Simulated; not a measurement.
# SnS2/MgBr2: short-period superlattices, part 2 of 4

Aim: gap, minibands and decay constants of SnS2/MgBr2 superlattices of several periods. The crystals are SnS2 1T layers and MgBr2 1T layers, on a common net of side 3.68 Å (+0.0 % and -3.9 % against typed lattice constants near PBE's). Layer spacings come from each crystal relaxed along the normal on that net, and the joins take the mean spacing. The stacks are then relaxed. The first steps treat the bulk crystals alone.

PBE+D3(BJ) DFT, plane waves, PAW files (the session's first sound run).

So far, gap on path (eV): step 3 (band edges, strain 0, crystal SnS2 1T layers) 1.19.

### Step 4. Relaxing along the normal, strain -0.0392, crystal MgBr2 1T layers

This step: PBE+D3(BJ) DFT, plane waves, PAW files.

System of this step: MgBr2. The structure is trigonal, space group P-3m1 (No. 164). Conventional cell: a = 3.680 Å, b = 3.680 Å, c = 6.260 Å, α = 90.00°, β = 90.00°, γ = 120.00°. Br has 3 Mg at 2.60 Å nearest. Nearest to Mg lie 6 Br at 2.60 Å. Farther neighbours and most contacts between anions are not listed.

The crystal is held to the common net and relaxed along the normal.

File input.yaml:

```yaml
crystal:
  lattice:
    - [3.68, 0.0, 0.0]
    - [-1.84, 3.1869734859, 0.0]
    - [0.0, 0.0, 6.26]
  atoms:
    - { symbol: Br, position: [0.3333333333, 0.6666666667, 0.0] }
    - { symbol: Mg, position: [0.0, 0.0, 0.2396166134] }
    - { symbol: Br, position: [0.6666666667, 0.3333333333, 0.4792332268] }
kpoints:
  mp_grid: { grid: [8, 8, 4] }
scf:
  occupations: { method: fixed }
  max_iter: 120
hamiltonian:
  xc: pbe
  dispersion: d3bj
output: {}
relax:
  f_tol: 0.01
  max_steps: 40
  cell: { fix: [a, b, angles] }
```

Launch:

```bash
$ dft run input.yaml --threads 4 --pin off --max-ram 10240MiB --backend cpu --events-out ev --progress --plain --runs-dir out
```

Numbers of over 12 decimals in the logs are rounded to 6 here.

The program printed:

```text
[...]
Crystal: 3 atoms, lattice volume = 73.418 Å³
Basis set: ecut = 420 eV, 1449 PW (Γ), exchange–correlation on 50×50×90 points (8 copies of the dense FFT grid, shifted against one another)
Bands: 16, of which v1, the nominal top of the filled ones, is band 12 counted from 1 (11 counted from 0)
Symmetry: 12 space group operations
[...]
k-points: 35 of 256
[...]
SCF iter   1: F=—  HF=-7495.349697 eV  |F-HF|=—  |Δ(HF+E_count)|=         —  Δρ=5.62e-4  dr2=1.49e-4  ethr=1.77e-3  ⟨swp⟩=5.7  Hψ=2824  notcnv=0  defer=64
[...]
SCF iter   6: F=-7495.349435 eV  HF=-7495.349434 eV  |F-HF|=2.93e-9  |Δ(HF+E_count)|=   2.74e-8  Δρ=2.20e-6  dr2=2.88e-9  ethr=1.00e-10  ⟨swp⟩=3.0  Hψ=2303  notcnv=0
SCF 1 converged in 6 iterations: F = -7495.349435 eV  dr2 = 2.88e-9
[...]
relax step   1: F+E_penalty+E_count = -7495.34943450 eV  Δ(F+E_penalty+E_count) = +0.000e0 eV  max|allowed force component| = 4.181e-1 eV/Å  Δτ_max = 0.0000 Å  P = +3.951 GPa  Ω = 73.418 Å³  fix = [a, b, alpha, beta, gamma]  reactions: a +4.500, b +4.500 GPa  (6 SCF iters, dr2 threshold 1.00e-7 eV, accepted)
Crystal: 3 atoms, lattice volume = 73.747 Å³
[...]
SCF iter   5: F=-7495.361158 eV  HF=-7495.361158 eV  |F-HF|=9.68e-8  |Δ(HF+E_count)|=   2.59e-6  Δρ=1.11e-5  dr2=6.04e-8  ethr=1.25e-9  ⟨swp⟩=5.6  Hψ=2235  notcnv=0
SCF 2 converged in 5 iterations: F = -7495.361158 eV  dr2 = 6.04e-8
relax step   2: F+E_penalty+E_count = -7495.36115786 eV  Δ(F+E_penalty+E_count) = -1.172e-2 eV  max|allowed force component| = 2.929e-1 eV/Å  Δτ_max = 0.0874 Å  P = +1.478 GPa  Ω = 73.747 Å³  energy of the carried Pulay correction = -2.421e-5 eV  fix = [a, b, alpha, beta, gamma]  reactions: a +2.688, b +2.688 GPa  (5 SCF iters, dr2 threshold 3.00e-7 eV, accepted)
Crystal: 3 atoms, lattice volume = 74.660 Å³
Basis set: ecut = 420 eV, 1485 PW (Γ), exchange–correlation on 50×50×90 points (8 copies of the dense FFT grid, shifted against one another)
[...]
SCF iter   5: F=-7495.374826 eV  HF=-7495.374826 eV  |F-HF|=6.81e-8  |Δ(HF+E_count)|=   2.55e-6  Δρ=1.18e-5  dr2=9.54e-8  ethr=1.25e-9  ⟨swp⟩=5.6  Hψ=2097  notcnv=0
SCF 3 converged in 5 iterations: F = -7495.374826 eV  dr2 = 9.54e-8
relax step   3: F+E_penalty+E_count = -7495.37482560 eV  Δ(F+E_penalty+E_count) = -1.367e-2 eV  max|allowed force component| = 1.149e-2 eV/Å  Δτ_max = 0.0526 Å  P = +2.165 GPa  Ω = 74.660 Å³  energy of the carried Pulay correction = -9.065e-5 eV  fix = [a, b, alpha, beta, gamma]  reactions: a +3.185, b +3.185 GPa  (5 SCF iters, dr2 threshold 3.00e-7 eV, accepted)
[...]
relax step   4: F+E_penalty+E_count = -7495.37508178 eV  Δ(F+E_penalty+E_count) = -2.562e-4 eV  max|allowed force component| = 1.798e-3 eV/Å  Δτ_max = 0.0075 Å  P = +2.136 GPa  Ω = 75.009 Å³  energy of the carried Pulay correction = -1.158e-4 eV  fix = [a, b, alpha, beta, gamma]  reactions: a +3.170, b +3.170 GPa  (5 SCF iters, dr2 threshold 3.82e-8 eV, accepted)
[...]
relax step   5: F+E_penalty+E_count = -7495.37510213 eV  Δ(F+E_penalty+E_count) = -2.035e-5 eV  max|allowed force component| = 1.282e-4 eV/Å  Δτ_max = 0.0023 Å  P = +2.098 GPa  Ω = 75.164 Å³  energy of the carried Pulay correction = -1.270e-4 eV  fix = [a, b, alpha, beta, gamma]  reactions: a +3.145, b +3.145 GPa  (4 SCF iters, dr2 threshold 1.17e-8 eV, accepted)
[...]
SCF iter   5: F=-7495.375212 eV  HF=-7495.375212 eV  |F-HF|=2.91e-11  |Δ(HF+E_count)|=   3.51e-9  Δρ=1.04e-7  dr2=1.18e-11  ethr=1.00e-12  ⟨swp⟩=7.1  Hψ=2864  notcnv=0
SCF 6 converged in 5 iterations: F = -7495.375212 eV  dr2 = 1.18e-11
relax step   6: F+E_penalty+E_count = -7495.37521168 eV  Δ(F+E_penalty+E_count) = -1.095e-4 eV  max|allowed force component| = 1.849e-4 eV/Å  Δτ_max = 0.0000 Å  P = +2.097 GPa  Ω = 75.164 Å³  fix = [a, b, alpha, beta, gamma]  reactions: a +3.144, b +3.144 GPa  stress off target by 2.31e-3 GPa on what of the cell is left free  SCF on the basis re-selected at this cell (its energy is not comparable with the rows above)  (5 SCF iters)
basis re-selected at this cell: Δ(F+E_penalty+E_count) = -1.095e-4 eV, ΔP = -0.002 GPa vs the last step (what re-selecting the basis moved, of the pressure what is left beyond the Pulay correction that the steps carried, after the strain that the cell walked since its last selection, with what the two solves' SCF thresholds leave and, on support functions, any second-order correction that the steps lacked; it is no m [...]
SCF converged after 5 iterations
Free energy (F): -7495.375212 eV
[...]
Internal energy: -7495.375212 eV  (E = F + TS)
E sigma→0 (E₀):  -7495.375212 eV
Fermi energy:    3.374901 eV
[...]
--- Forces (eV/Å), atoms counted from 1 ---
  atom   1  Br    -0.00000000     0.00000000     0.00018489
  atom   2  Mg     0.00000000    -0.00000000     0.00000000
  atom   3  Br     0.00000000     0.00000000    -0.00018489
  max |Σ_I F_I| component: 5.42e-20 eV/Å
--- Stress (GPa, compression-positive) ---
        3.143807       0.000000       0.000000
        0.000000       3.143807       0.000000
        0.000000       0.000000       0.002311
  P = ⅓ Tr σ = 2.0966 GPa (20.966 kbar)
--- Relaxed structure (5 steps of the walk, 5 accepted, 1 SCFs on fresh bases) ---
[...]
cell:  # Å, volume = 75.1637 Å³
    - [3.680000, 0, 0]
    - [-1.840000, 3.186973, 0]
    - [0, 0, 6.408877]
  atoms:
    - { symbol: Br, position: [0.333333, 0.666667, -0.00398627] }
    - { symbol: Mg, position: [0, 0, 0.239617] }
    - { symbol: Br, position: [0.666667, 0.333333, 0.483219] }
```

Run time: 2 s. Hardware: 4 threads of Intel Xeon 6975P-C (Granite Rapids), shared host; peak memory 0.42 GiB.

Step by step:

| step | energy less that of the first step (eV) | largest force component (eV/Å) | pressure (GPa) | volume (Å³) |
| --- | --- | --- | --- | --- |
| 1 | 0.0000 | 0.4181 | 3.95 | 73.42 |
| 2 | -0.0117 | 0.2929 | 1.48 | 73.75 |
| 3 | -0.0254 | 0.0115 | 2.16 | 74.66 |
| 4 | -0.0256 | 0.0018 | 2.14 | 75.01 |
| 5 | -0.0257 | 0.0001 | 2.10 | 75.16 |
| 6* | -0.0258 | 0.0002 | 2.10 | 75.16 |

Relaxation steps marked * repeat the geometry before them on a plane-wave basis chosen anew for their cell, so energy and pressure can jump there.

Forces are held to the 12 operations that the run works with; a distortion that breaks them can't arise in this run.

```
conventional cell, symmetrised  before  after  change
                         a (Å)   3.680  3.680  -0.0 %
                         b (Å)   3.680  3.680  -0.0 %
                         c (Å)   6.260  6.409  +2.4 %
              volume (Å³/atom)   24.47  25.05  +2.4 %
```

The atoms that moved most (Å, as changes of fractional coordinates times the final cell):

| atom | dx | dy | dz | length |
| --- | --- | --- | --- | --- |
| Br1 | 0.000 | 0.000 | -0.026 | 0.026 |
| Br3 | 0.000 | 0.000 | 0.026 | 0.026 |

Final coordinates:

```xyz
3
Lattice="3.6800 0.0000 0.0000 -1.8400 3.1870 0.0000 0.0000 0.0000 6.4089" Properties=species:S:1:pos:R:3 pbc="T T T"
Br    0.0000    2.1246   -0.0255
Mg    0.0000    0.0000    1.5357
Br    1.8400    1.0623    3.0969
```

This step gave:

```yaml
free_energy: -7495.3752 eV
fermi_energy: 3.375 eV
pressure: 2.097 GPa
```

The relaxation ends with a largest force component of 1.8e-4 eV/Å.

### Step 5. Band edges, strain -0.0392, crystal MgBr2 1T layers

This step: PBE DFT, plane waves, PAW files.

The band edges of the next crystal.

File input.yaml:

```yaml
crystal:
  lattice:
    - [3.68, 0.0, 0.0]
    - [-1.84, 3.1869734859, 0.0]
    - [0.0, 0.0, 6.4088765749]
  atoms:
    - { symbol: Br, position: [0.3333333333, 0.6666666667, -0.0039862661] }
    - { symbol: Mg, position: [0.0, 0.0, 0.2396166134] }
    - { symbol: Br, position: [0.6666666667, 0.3333333333, 0.4832194929] }
kpoints:
  mp_grid: { grid: [8, 8, 4] }
  band_path: { path: [VBM, CBM], npoints: 24 }
scf:
  occupations: { method: fixed }
  max_iter: 120
hamiltonian:
  xc: pbe
output:
  eigenvalues: true
checkpoint:
  write: MgBr2.run
  compress: false
  write_wavefunctions: false
```

The program printed:

```text
[...]
Crystal: 3 atoms, lattice volume = 75.164 Å³
Basis set: ecut = 420 eV, 1485 PW (Γ)
Bands: 16, of which v1, the nominal top of the filled ones, is band 12 counted from 1 (11 counted from 0)
Symmetry: 12 space group operations
[...]
k-points: 35 of 256
[...]
SCF iter   1: F=—  HF=-7494.543767 eV  |F-HF|=—  |Δ(HF+E_count)|=         —  Δρ=5.92e-4  dr2=1.96e-4  ethr=1.77e-3  ⟨swp⟩=5.7  Hψ=2788  notcnv=0  defer=64
[...]
SCF iter   6: F=-7494.543449 eV  HF=-7494.543449 eV  |F-HF|=6.78e-10  |Δ(HF+E_count)|=   6.24e-9  Δρ=3.37e-6  dr2=4.20e-9  ethr=4.10e-10  ⟨swp⟩=5.5  Hψ=2476  notcnv=0
SCF 1 converged in 6 iterations: F = -7494.543449 eV  dr2 = 4.20e-9
[...]
SCF converged after 6 iterations
Free energy (F): -7494.543449 eV
[...]
Internal energy: -7494.543449 eV  (E = F + TS)
E sigma→0 (E₀):  -7494.543449 eV
Fermi energy:    3.374889 eV
[...]
--- Band table (eV; the first three rows and the last of 35) ---
  k-point 0: bands = [... 8 lower, 3.0022, 3.0700, 3.3749, 3.3749, 7.9527, 9.5968, 12.5589, 12.7065]
  k-point 1: bands = [... 8 lower, 3.0358, 3.0358, 3.3390, 3.3390, 8.5908, 9.6300, 12.5706, 12.6217]
  k-point 2: bands = [... 8 lower, 3.0801, 3.0801, 3.2923, 3.2923, 9.3029, 9.5833, 12.5547, 12.5547]
  k-point 34: bands = [... 8 lower, 0.8216, 1.2344, 2.5317, 2.5976, 9.7676, 10.3724, 10.7485, 12.9536]
```

The job ended after 1.1 s (4 threads; peak memory 0.39 GiB).

This step gave:

```yaml
free_energy: -7494.5434 eV
gap_on_the_k_mesh: 4.578 eV
gap_on_path: 4.578 eV, by band count; negative where bands overlap
edge_places_on_path: 0, 0 1/A along the path
```

Levels at VBM (eV): -3.85, -0.37, -0.37, -0.30, 0.00, 0.00, 4.58, 6.22.

The searched edges give 4.58 eV, as on the mesh.

### Step 6. Relaxing the interfaces, stack SnS2 12 / MgBr2 6, atomic layers of each crystal 12×6

This step: PBE+D3(BJ) DFT, plane waves, PAW files.

System of this step: SnS2 (12) / MgBr2 (6). The cell holds 18 atoms: 8 S, 4 Sn, 4 Br and 2 Mg. Cell: a = 3.680 Å, b = 3.680 Å, c = 35.985 Å, α = 90.0°, β = 90.0°, γ = 120.0°. Regions: 0: SnS2, 12 atoms (8 S and 4 Sn); 1: MgBr2, 6 atoms (4 Br and 2 Mg). The structure's axis is c.

The stack is relaxed at a fixed cell, since the spacings at the joins were only estimated. The total length stays as laid.

File input.yaml:

```yaml
crystal:
  lattice:
    - [3.68, 0.0, 0.0]
    - [-1.84, 3.1869734859, 0.0]
    - [0.0, 0.0, 35.9851784102]
  atoms:
    - { symbol: S, position: [0.3333333333, 0.6666666667, 0.0] }
    - { symbol: Sn, position: [0.0, 0.0, 0.040975474] }
    - { symbol: S, position: [0.6666666667, 0.3333333333, 0.081950948] }
    - { symbol: S, position: [0.3333333333, 0.6666666667, 0.160951163] }
    - { symbol: Sn, position: [0.0, 0.0, 0.201926637] }
    - { symbol: S, position: [0.6666666667, 0.3333333333, 0.2429021109] }
    - { symbol: S, position: [0.3333333333, 0.6666666667, 0.321902326] }
    - { symbol: Sn, position: [0.0, 0.0, 0.3628777999] }
    - { symbol: S, position: [0.6666666667, 0.3333333333, 0.4038532739] }
    - { symbol: S, position: [0.3333333333, 0.6666666667, 0.4828534889] }
    - { symbol: Sn, position: [0.0, 0.0, 0.5238289629] }
    - { symbol: S, position: [0.6666666667, 0.3333333333, 0.5648044369] }
    - { symbol: Br, position: [0.3333333333, 0.6666666667, 0.6499682752] }
    - { symbol: Mg, position: [0.0, 0.0, 0.6933533814] }
    - { symbol: Br, position: [0.6666666667, 0.3333333333, 0.7367384877] }
    - { symbol: Br, position: [0.3333333333, 0.6666666667, 0.8280659492] }
    - { symbol: Mg, position: [0.0, 0.0, 0.8714510555] }
    - { symbol: Br, position: [0.6666666667, 0.3333333333, 0.9148361617] }
kpoints:
  mp_grid: { grid: [8, 8, 2] }
scf:
  occupations: { method: fixed }
  max_iter: 120
hamiltonian:
  xc: pbe
  dispersion: d3bj
output:
  eigenvalues: false
  forces: true
relax:
  f_tol: 0.02
  max_steps: 40
```

The program printed:

```text
settings of this run that can trade accuracy for cost: output.eigenvalues: false. Do not mix this run's numbers with those of runs without the same settings; the input reference describes each key
[...]
Crystal: 18 atoms, lattice volume = 422.036 Å³
Basis set: ecut = 420 eV, 8245 PW (Γ), exchange–correlation on 50×50×486 points (8 copies of the dense FFT grid, shifted against one another)
Bands: 94, of which v1, the nominal top of the filled ones, is band 76 counted from 1 (75 counted from 0)
Symmetry: 12 space group operations
[...]
k-points: 20 of 128
[...]
SCF iter   1: F=—  HF=-46312.335455 eV  |F-HF|=—  |Δ(HF+E_count)|=         —  Δρ=1.05e-3  dr2=3.15e-2  ethr=1.77e-3  ⟨swp⟩=5.5  Hψ=6388  notcnv=0  defer=294
[...]
SCF iter   7: F=-46312.324893 eV  HF=-46312.324895 eV  |F-HF|=2.09e-6  |Δ(HF+E_count)|=   3.44e-6  Δρ=1.84e-5  dr2=4.39e-6  ethr=6.58e-9  ⟨swp⟩=3.2  Hψ=6570  notcnv=0
SCF 1 converged in 7 iterations: F = -46312.324893 eV  dr2 = 4.39e-6
[...]
relax step   1: F+E_penalty+E_count = -46312.32489256 eV  Δ(F+E_penalty+E_count) = +0.000e0 eV  max|allowed force component| = 2.876e-2 eV/Å  Δτ_max = 0.0000 Å  (7 SCF iters, dr2 threshold 1.00e-5 eV, accepted)
[...]
SCF iter   9: F=-46312.316264 eV  HF=-46312.316264 eV  |F-HF|=1.66e-9  |Δ(HF+E_count)|=   1.58e-7  Δρ=1.33e-6  dr2=1.45e-8  ethr=6.58e-11  ⟨swp⟩=5.0  Hψ=6864  notcnv=0
SCF 2 converged in 9 iterations: F = -46312.316264 eV  dr2 = 1.45e-8
relax step   2: F+E_penalty+E_count = -46312.31626356 eV  Δ(F+E_penalty+E_count) = +8.629e-3 eV  max|allowed force component| = 5.782e-2 eV/Å  Δτ_max = 0.0822 Å  (9 SCF iters, rejected (line search))
SCF iter   1: F=—  HF=-46312.331401 eV  |F-HF|=—  |Δ(HF+E_count)|=         —  Δρ=4.22e-3  dr2=5.97e-2  ethr=4.74e-4  ⟨swp⟩=5.0  Hψ=3817  notcnv=0  defer=314
[...]
SCF iter   9: F=-46312.325623 eV  HF=-46312.325623 eV  |F-HF|=3.49e-9  |Δ(HF+E_count)|=   1.74e-7  Δρ=8.35e-7  dr2=4.63e-9  ethr=6.58e-11  ⟨swp⟩=5.0  Hψ=6686  notcnv=0
SCF 3 converged in 9 iterations: F = -46312.325623 eV  dr2 = 4.63e-9
relax step   3: F+E_penalty+E_count = -46312.32562318 eV  Δ(F+E_penalty+E_count) = -7.306e-4 eV  max|allowed force component| = 1.372e-2 eV/Å  Δτ_max = 0.0375 Å  (9 SCF iters, accepted)
SCF iter   1: F=—  HF=-46312.327407 eV  |F-HF|=—  |Δ(HF+E_count)|=         —  Δρ=1.75e-3  dr2=1.35e-2  ethr=5.21e-5  ⟨swp⟩=4.8  Hψ=4354  notcnv=0  defer=320
[...]
SCF iter   7: F=-46312.325374 eV  HF=-46312.325374 eV  |F-HF|=7.56e-8  |Δ(HF+E_count)|=   5.69e-7  Δρ=3.41e-6  dr2=4.88e-8  ethr=6.58e-11  ⟨swp⟩=4.0  Hψ=7917  notcnv=0
SCF 4 converged in 7 iterations: F = -46312.325374 eV  dr2 = 4.88e-8
relax step   4: F+E_penalty+E_count = -46312.32537392 eV  Δ(F+E_penalty+E_count) = +2.493e-4 eV  max|allowed force component| = 1.559e-2 eV/Å  Δτ_max = 0.0301 Å  (7 SCF iters, accepted)
SCF converged after 7 iterations
Free energy (F): -46312.325374 eV
[...]
Internal energy: -46312.325374 eV  (E = F + TS)
E sigma→0 (E₀):  -46312.325374 eV
Fermi energy:    5.618199 eV
[...]
--- Forces (eV/Å), atoms counted from 1 ---
  atom   1  S      0.00000000     0.00000000     0.00090252
  atom   2  Sn     0.00000000    -0.00000000    -0.00313724
  atom   3  S      0.00000000    -0.00000000    -0.01111231
  atom   4  S      0.00000000     0.00000000     0.00380166
  atom   5  Sn     0.00000000     0.00000000     0.00226472
  atom   6  S     -0.00000000    -0.00000000     0.01559492
  atom   7  S      0.00000000     0.00000000    -0.01559492
  atom   8  Sn    -0.00000000    -0.00000000    -0.00226472
  atom   9  S      0.00000000    -0.00000000    -0.00380166
  atom  10  S     -0.00000000     0.00000000     0.01111231
  atom  11  Sn    -0.00000000     0.00000000     0.00313724
  atom  12  S     -0.00000000    -0.00000000    -0.00090252
  atom  13  Br     0.00000000     0.00000000    -0.00721020
  atom  14  Mg    -0.00000000    -0.00000000     0.00019895
  atom  15  Br    -0.00000000    -0.00000000     0.00763347
  atom  16  Br     0.00000000     0.00000000    -0.00763347
  atom  17  Mg     0.00000000     0.00000000    -0.00019895
  atom  18  Br    -0.00000000    -0.00000000     0.00721020
  max |Σ_I F_I| component: 3.70e-17 eV/Å
--- Relaxed structure (4 steps of the walk, 3 accepted, 0 SCFs on fresh bases) ---
  F+E_penalty+E_count = -46312.32537392 eV   max|allowed force component| = 1.559e-2 eV/Å
  atoms:
    - { symbol: S, position: [0.333333, 0.666667, 0.001144] }
    - { symbol: Sn, position: [1.2433441720451289e-18, 0, 0.042121] }
    - { symbol: S, position: [0.666667, 0.333333, 0.083092] }
    - { symbol: S, position: [0.333333, 0.666667, 0.160789] }
    - { symbol: Sn, position: [-2.045420650494446e-19, 0, 0.201738] }
    - { symbol: S, position: [0.666667, 0.333333, 0.242681] }
    - { symbol: S, position: [0.333333, 0.666667, 0.322123] }
    - { symbol: Sn, position: [2.0454206504944346e-19, 0, 0.363066] }
    - { symbol: S, position: [0.666667, 0.333333, 0.404015] }
    - { symbol: S, position: [0.333333, 0.666667, 0.481713] }
    - { symbol: Sn, position: [-1.2433441720451289e-18, 0, 0.522684] }
    - { symbol: S, position: [0.666667, 0.333333, 0.563660] }
    - { symbol: Br, position: [0.333333, 0.666667, 0.650214] }
    - { symbol: Mg, position: [1.8509317963957372e-19, 0, 0.693524] }
    - { symbol: Br, position: [0.666667, 0.333333, 0.736865] }
    - { symbol: Br, position: [0.333333, 0.666667, 0.827939] }
    - { symbol: Mg, position: [-1.8509317963957345e-19, 0, 0.871281] }
    - { symbol: Br, position: [0.666667, 0.333333, 0.914590] }
[...]
```

The job ended after 22 s (4 threads; peak memory 1.6 GiB; 84 s of CPU time).

Step by step:

```csv
step,energy less that of the first step (eV),largest force component (eV/Å)
1,0.0000,0.0288
2,0.0086,0.0578
3,-0.0007,0.0137
4,-0.0005,0.0156
```

Relaxation step 2 was tried and not accepted.

The run keeps the 12 symmetry operations that it works with, so distortions that break them were not tested.

The atoms that moved most (Å):

| atom | dx | dy | dz | length |
| --- | --- | --- | --- | --- |
| Sn2 | 0.000 | 0.000 | 0.041 | 0.041 |
| Sn11 | 0.000 | 0.000 | -0.041 | 0.041 |
| S1 | 0.000 | 0.000 | 0.041 | 0.041 |
| S12 | 0.000 | 0.000 | -0.041 | 0.041 |
| S3 | 0.000 | 0.000 | 0.041 | 0.041 |
| S10 | 0.000 | 0.000 | -0.041 | 0.041 |
| Br18 | 0.000 | 0.000 | -0.009 | 0.009 |
| Br13 | 0.000 | 0.000 | 0.009 | 0.009 |

Numbers from this step:

```
free energy  : -46312.3254 eV
Fermi energy : 5.618 eV
```

The largest force component on a free atom ends at 0.016 eV/Å.

(Part 2 of 4 ends here.)

[Logs are printed without paths, hosts, clocks, repeated set-up lines and the standing remarks that a program may print on its own settings, such as how far it seeks lower states.]

[Hosts, paths, dates, database ids (printed as entryN), source tags and the programs' standing remarks are cut or masked in the printed files.]
